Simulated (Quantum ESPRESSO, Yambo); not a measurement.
Related calculations, starting from PtS2 (1T monolayer).

The cell holds 3 atoms: 1 Pt and 2 S. Cell: a = 3.574 Å, b = 3.574 Å, c = 15.000 Å, α = 90.0°, β = 90.0°, γ = 120.0°. It derives from  ([{'formula': 'PtS2', 'spacegroup': 164, 'source': 'prototype of the bulk crystal'}]). Vacuum lies along c.

```xyz
3
Lattice="3.5735 0.0000 0.0000 -1.7868 3.0948 0.0000 0.0000 0.0000 15.0000" Properties=species:S:1:pos:R:3
Pt    0.0000    0.0000    7.5000
S     0.0000    2.0632    8.7279
S     1.7868    1.0316    6.2721
```

The structure was relaxed with PBE. The runs that relaxed it are not among those shown. Spin-orbit coupling is left out unless a run names it.

G0W0 on PBE (6×6×1 mesh, Godby-Needs plasmon pole) with the screening cutoff raised and the other setting held. Program: Yambo 5.3.0.

```tsv
run	1000 × cutoff^(−3/2) (eV^(−3/2))	G0W0 gap (eV)
96 bands, screening to 170.1 eV	0.4508	3.297
96 bands, screening to 136.1 eV	0.6298	3.292
96 bands, screening to 54.4 eV	2.492	3.221
96 bands, screening to 34 eV	5.044	3.219
```

Question: Fit the values against 1000 × cutoff^(−3/2) by a straight line and predict the withheld run, 96 bands, screening to 108.8 eV (1000 × cutoff^(−3/2) = 0.8812). How good is the prediction?

Least squares: the means are x = 2.154 and y = 3.257 eV; Σ(x − x̄)(y − ȳ) = -0.2427 and Σ(x − x̄)² = 13.69, so the slope is -0.01773.

G0W0: 3.295 −0.01773 x eV, with an r.m.s. residual of 0.018 eV. It predicts 3.280 eV; the run gave 3.270 eV, a miss of −0.010 eV, 13 % of the range of the series. The form holds roughly.

With all rows in place the slope between neighbours lies between -0.08682 and -0.0006682, so the series is no line and its intercept is not to be trusted; the two rows nearest to it give 3.311 eV.

Bands and cutoff are coupled, so one setting never gives the basis limit.

Limits: not at the basis limit; no spin polarisation; d states lean on the start; no spin-orbit coupling.

Measured cost of this study's runs, whether or not they are used above (PBE, PtS2, 3 atoms, cutoff 76 Ry), on shared hosts:

| program | run | k-mesh | bands | hardware | wall time |
| --- | --- | --- | --- | --- | --- |
| Quantum ESPRESSO's pw.x | SCF | 12×12×1 | – | 8 MPI ranks of Arm Neoverse V1 | 18 s |
| Quantum ESPRESSO's pw.x | states at fixed density | 6×6×1 | 336 | 8 MPI ranks of Arm Neoverse V1 | 71 s |

Each time is that of one step. Some steps read the files of earlier runs, which need not all be listed here.

[Paths, hosts, dates, memory and timing lines, banners, echoed tables and standing remarks are left out of the program output.]

[Logs are printed without paths, hosts, clocks, repeated set-up lines and the standing remarks that a program may print on its own settings, such as how far it seeks lower states.]

[Runs of the session that timed out or met a known fault of the program may be left out.]

[Hosts, paths, dates, database ids (printed as entryN), source tags and the programs' standing remarks are cut or masked in the printed files.]

[This study's Quantum ESPRESSO runs used version 7.5.]
